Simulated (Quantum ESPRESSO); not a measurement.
# 1T-SnI2, 1 layer, stepped through biaxial strain, part 3 of 7

Wanted: a table for 1T-SnI2, 1 layer against biaxial strain, and what can be fitted to it.

Quantum ESPRESSO 7.5; plane-wave DFT, PBE, GBRV ultrasoft pseudopotentials.

So far. Step 2 (Variable-cell relaxation of the reference):  The last row is no step: it is a fresh SCF in the final cell with a new plane-wave basis, +14 meV from the row before, a sign that the cell is biased by the basis (Pulay stress). Step 3 (Relaxation with pw.x, -4 %): The relaxation lowers the energy by 12 meV an atom.

## Step 4: SCF with pw.x, -4 %

The self-consistent run of this member.

m0.scf.in reads:

```
&control
  prefix = 'm0.scf'
  outdir = './out'
  pseudo_dir = './pseudo'
  calculation = 'scf'
  tprnfor = .true.
/
&system
  ibrav = 0
  nat = 3
  ntyp = 2
  ecutwfc = 40
  ecutrho = 200
  occupations = 'smearing'
  smearing = 'fd'
  degauss = 0.002
  nbnd = 18
/
&electrons
  conv_thr = 1e-09
  mixing_beta = 0.4
  electron_maxstep = 120
  mixing_mode = 'plain'
/
ATOMIC_SPECIES
  I   126.9045  i_pbe_v1.uspp.F.UPF
  Sn  118.7100  sn_pbe_v1.4.uspp.F.UPF
CELL_PARAMETERS angstrom
  4.32686041248000 0.00000000000000 0.00000000000000
  -2.16343020672000 3.74717103552000 0.00000000000000
  0.00000000000000 0.00000000000000 16.78885438200000
ATOMIC_POSITIONS crystal
  I   0.666666666700 0.333333333300 0.382271726100
  Sn  0.000000000000 0.000000000000 0.500000000000
  I   0.333333333300 0.666666666700 0.617728273900
K_POINTS automatic
  6 6 1 0 0 0
```

Run with:

```
$ OMP_NUM_THREADS=1 mpirun -n 4 pw.x -nk 2 -in m0.scf.in > m0.scf.out
```

Log:

```text
[banner, memory and clock lines left out]
Program PWSCF v.7.5 starts
[citation notice left out]

[...]
Message from routine setup:
[...]
bravais-lattice index     =            0
     lattice parameter (alat)  =       8.1766  a.u.
     unit-cell volume          =    1836.9362 (a.u.)^3
     number of atoms/cell      =            3
     number of atomic types    =            2
     number of electrons       =        28.00
     number of Kohn-Sham states=           18
     kinetic-energy cutoff     =      40.0000  Ry
     charge density cutoff     =     200.0000  Ry
     scf convergence threshold =      1.0E-09
     mixing beta               =       0.4000
     number of iterations used =            8  plain     mixing
     Exchange-correlation=  SLA  PW   PBX  PBC
                           (   1   4   3   4   0   0   0)

[...]
PseudoPot. # 1 for I  read from file:
     ./pseudo/i_pbe_v1.uspp.F.UPF
     Pseudo is Ultrasoft + core correction, Zval =  7.0
     Generated by new atomic code, or converted to UPF format
     Using radial grid of  893 points,  6 beta functions with:
                l(1) =   0
                l(2) =   0
                l(3) =   1
                l(4) =   1
                l(5) =   2
                l(6) =   2
     Q(r) pseudized with  8 coefficients,  rinner =    1.500   1.500   1.500
                                                       1.500   1.500

     PseudoPot. # 2 for Sn read from file:
     ./pseudo/sn_pbe_v1.4.uspp.F.UPF
     Pseudo is Ultrasoft + core correction, Zval = 14.0
     Generated by new atomic code, or converted to UPF format
     Using radial grid of  891 points,  6 beta functions with:
                l(1) =   0
                l(2) =   0
                l(3) =   1
                l(4) =   1
                l(5) =   2
                l(6) =   2
     Q(r) pseudized with  8 coefficients,  rinner =    1.350   1.350   1.350
                                                       1.350   1.350

     atomic species   valence    mass     pseudopotential
     I                 7.00   126.90450     I ( 1.00)
     Sn               14.00   118.71000     Sn( 1.00)

     12 Sym. Ops., with inversion, found

[...]
number of k points=     7  Fermi-Dirac smearing, width (Ry)=  0.0020
[...]
Dense  grid:    87935 G-vectors     FFT dimensions: (  40,  40, 144)

     Smooth grid:    62947 G-vectors     FFT dimensions: (  36,  36, 128)

     Check: negative core charge=   -0.000002

     Initial potential from superposition of free atoms

     starting charge      26.9997, renormalised to      28.0000

     negative rho (up, down):  1.401E-04 0.000E+00
     Starting wfcs are   17 randomized atomic wfcs +    1 random wfcs

     per-process dynamical memory:    38.5 Mb

     Self-consistent Calculation

     iteration #  1     ecut=    40.00 Ry     beta= 0.40
     Davidson diagonalization with overlap
     ethr =  1.00E-02,  avg # of iterations =  4.9

     Threshold (ethr) on eigenvalues was too large:
     Diagonalizing with lowered threshold

     Davidson diagonalization with overlap
     ethr =  9.84E-04,  avg # of iterations =  1.3

     negative rho (up, down):  8.123E-05 0.000E+00

     total energy              =    -290.61735905 Ry
     estimated scf accuracy    <       0.30797040 Ry

     iteration #  2     ecut=    40.00 Ry     beta= 0.40
[...]
negative rho (up, down):  5.710E-05 0.000E+00

[...]
total energy              =    -290.64308601 Ry
     estimated scf accuracy    <       0.02552260 Ry

     iteration #  3     ecut=    40.00 Ry     beta= 0.40
[...]
c_bands:  1 eigenvalues not converged
[...]
negative rho (up, down):  4.547E-05 0.000E+00

[...]
total energy              =    -290.65149417 Ry
     estimated scf accuracy    <       0.00296843 Ry

     iteration #  4     ecut=    40.00 Ry     beta= 0.40
[...]
negative rho (up, down):  4.390E-05 0.000E+00

[...]
total energy              =    -290.65189181 Ry
     estimated scf accuracy    <       0.00056776 Ry

     iteration #  5     ecut=    40.00 Ry     beta= 0.40
[...]
negative rho (up, down):  4.375E-05 0.000E+00

[...]
total energy              =    -290.65189462 Ry
     estimated scf accuracy    <       0.00015572 Ry

     iteration #  6     ecut=    40.00 Ry     beta= 0.40
[...]
negative rho (up, down):  4.365E-05 0.000E+00

[...]
total energy              =    -290.65192741 Ry
     estimated scf accuracy    <       0.00000465 Ry

     iteration #  7     ecut=    40.00 Ry     beta= 0.40
[...]
negative rho (up, down):  4.368E-05 0.000E+00

[...]
total energy              =    -290.65193086 Ry
     estimated scf accuracy    <       0.00000150 Ry

     iteration #  8     ecut=    40.00 Ry     beta= 0.40
[...]
negative rho (up, down):  4.391E-05 0.000E+00

[...]
total energy              =    -290.65193127 Ry
     estimated scf accuracy    <       0.00000004 Ry

     iteration #  9     ecut=    40.00 Ry     beta= 0.40
[...]
negative rho (up, down):  4.413E-05 0.000E+00

[...]
total energy              =    -290.65193129 Ry
     estimated scf accuracy    <       0.00000001 Ry

     iteration # 10     ecut=    40.00 Ry     beta= 0.40
[...]
negative rho (up, down):  4.458E-05 0.000E+00

[...]
End of self-consistent calculation

          k = 0.0000 0.0000 0.0000 (  7845 PWs)   bands (ev):

   -22.3298 -22.3298 -22.3160 -22.3140 -22.3140 -13.7931 -13.3944  -7.5903
    -3.3905  -2.4426  -2.4426  -2.2727  -2.2727  -1.6538   0.9417   1.6863
     1.6863   3.5622

          k = 0.0000 0.1925 0.0000 (  7822 PWs)   bands (ev):

   -22.3306 -22.3268 -22.3161 -22.3144 -22.3143 -13.6701 -13.3139  -7.5890
    -3.4951  -3.3608  -2.9449  -2.7839  -2.2984  -1.3332   1.2663   1.8498
     1.8715   3.9197

[...]
the Fermi energy is    -0.2779 ev

!    total energy              =    -290.65193130 Ry
     estimated scf accuracy    <          8.5E-10 Ry
     smearing contrib. (-TS)   =       0.00000000 Ry
     internal energy E=F+TS    =    -290.65193130 Ry

     The total energy is F=E-TS. E is the sum of the following terms:
     one-electron contribution =    -503.39351293 Ry
     hartree contribution      =     259.86734976 Ry
     xc contribution           =    -139.72808751 Ry
     ewald contribution        =      92.60231938 Ry

     convergence has been achieved in  10 iterations

     negative rho (up, down):  4.458E-05 0.000E+00

     Forces acting on atoms (cartesian axes, Ry/au):

     atom    1 type  1   force =     0.00000000    0.00000000   -0.00004027
     atom    2 type  2   force =     0.00000000   -0.00000000    0.00000000
     atom    3 type  1   force =     0.00000000    0.00000000    0.00004027

     Total force =     0.000057     Total SCF correction =     0.000054
     SCF correction compared to forces is large: reduce conv_thr to get better values

[...]
```

It took 12 s on 4 MPI ranks of Arm Neoverse V1, shared host; peak memory 0.3 GiB.

Read from the output:

* free energy: -3954.5210 eV
* Fermi energy: -0.2779 eV
* valence top, on the run's zero: -1.333 eV
* conduction bottom, on the run's zero: 0.9417 eV
* gap by band count: 2.275 eV

## Step 5: Potential by pp.x, -4 %

plot_num = 11 writes the bare and Hartree potential, from which vacuum levels or, in a crystal, the mean potential are read.

m0.pot.in reads:

```
&inputpp
  prefix = 'm0.scf'
  outdir = './out'
  filplot = 'm0.pot.dat'
  plot_num = 11
/
```

Run with:

```
$ OMP_NUM_THREADS=1 mpirun -n 4 pp.x -in m0.pot.in > m0.pot.out
```

Log:

```text
[banner, memory and clock lines left out]
Program POST-PROC v.7.5 starts

          URL

     ./out/m0.scf.save/

     IMPORTANT: XC functional enforced from input :
     Exchange-correlation= PBE
                           (   1   4   3   4   0   0   0)
     Any further DFT definition will be discarded
     Please, verify this is what you really want

     Check: negative core charge=   -0.000002

     negative rho (up, down):  4.458E-05 0.000E+00

     Calling punch_plot, plot_num =  11
     Writing data to file  m0.pot.dat
     Message from routine chdens:
     namelist plot not found or invalid, exiting
```

Wall time 1.1 s (4 MPI ranks); peak memory 0.1 GiB.

Read from the output:

| Quantity | Value |
| --- | --- |
| slope of the potential below | -2.08e-4 eV/Å |
| lower vacuum line continued to the bottom atoms, over the valence top | 5.690 eV |
| vacuum level at the lower face over the valence top of the mesh | 5.691 eV |

Electrostatic potential energy of an electron; zero at the highest filled level of the SCF mesh. The potential energy, planar mean by z:

```
z (Å)  potential energy, planar mean (eV)
  0.0                                5.69
  0.5                                5.69
  1.0                                5.69
  1.5                                5.69
  2.0                                5.69
  2.5                                5.69
  3.0                                5.69
  3.5                                5.68
  4.0                                5.65
  4.5                                5.52
  5.0                                4.95
  5.5                                2.32
  6.0                               -5.74
  6.5                               -9.70
  7.0                               -4.18
  7.5                              -0.553
  8.0                               -5.38
  8.5                               -7.58
  9.0                               -3.05
  9.5                              -0.820
 10.0                               -7.21
 10.5                               -9.33
 11.0                               -2.06
 11.5                                3.95
 12.0                                5.30
 12.5                                5.60
 13.0                                5.67
 13.5                                5.69
 14.0                                5.69
 14.5                                5.69
 15.0                                5.69
 15.5                                5.69
 16.0                                5.69
 16.5                                5.69
```

(Continued in part 4 of 7.)

[Logs are printed without paths, hosts, clocks, repeated set-up lines and the standing remarks that a program may print on its own settings, such as how far it seeks lower states.]

[Hosts, paths, dates, database ids (printed as entryN), source tags and the programs' standing remarks are cut or masked in the printed files.]

[Maps of the electrostatic potential energy from the unnamed code leave out the sawtooth potential of an applied field or a dipole correction, so their vacuum need not be flat; planar profiles and work functions include it.]
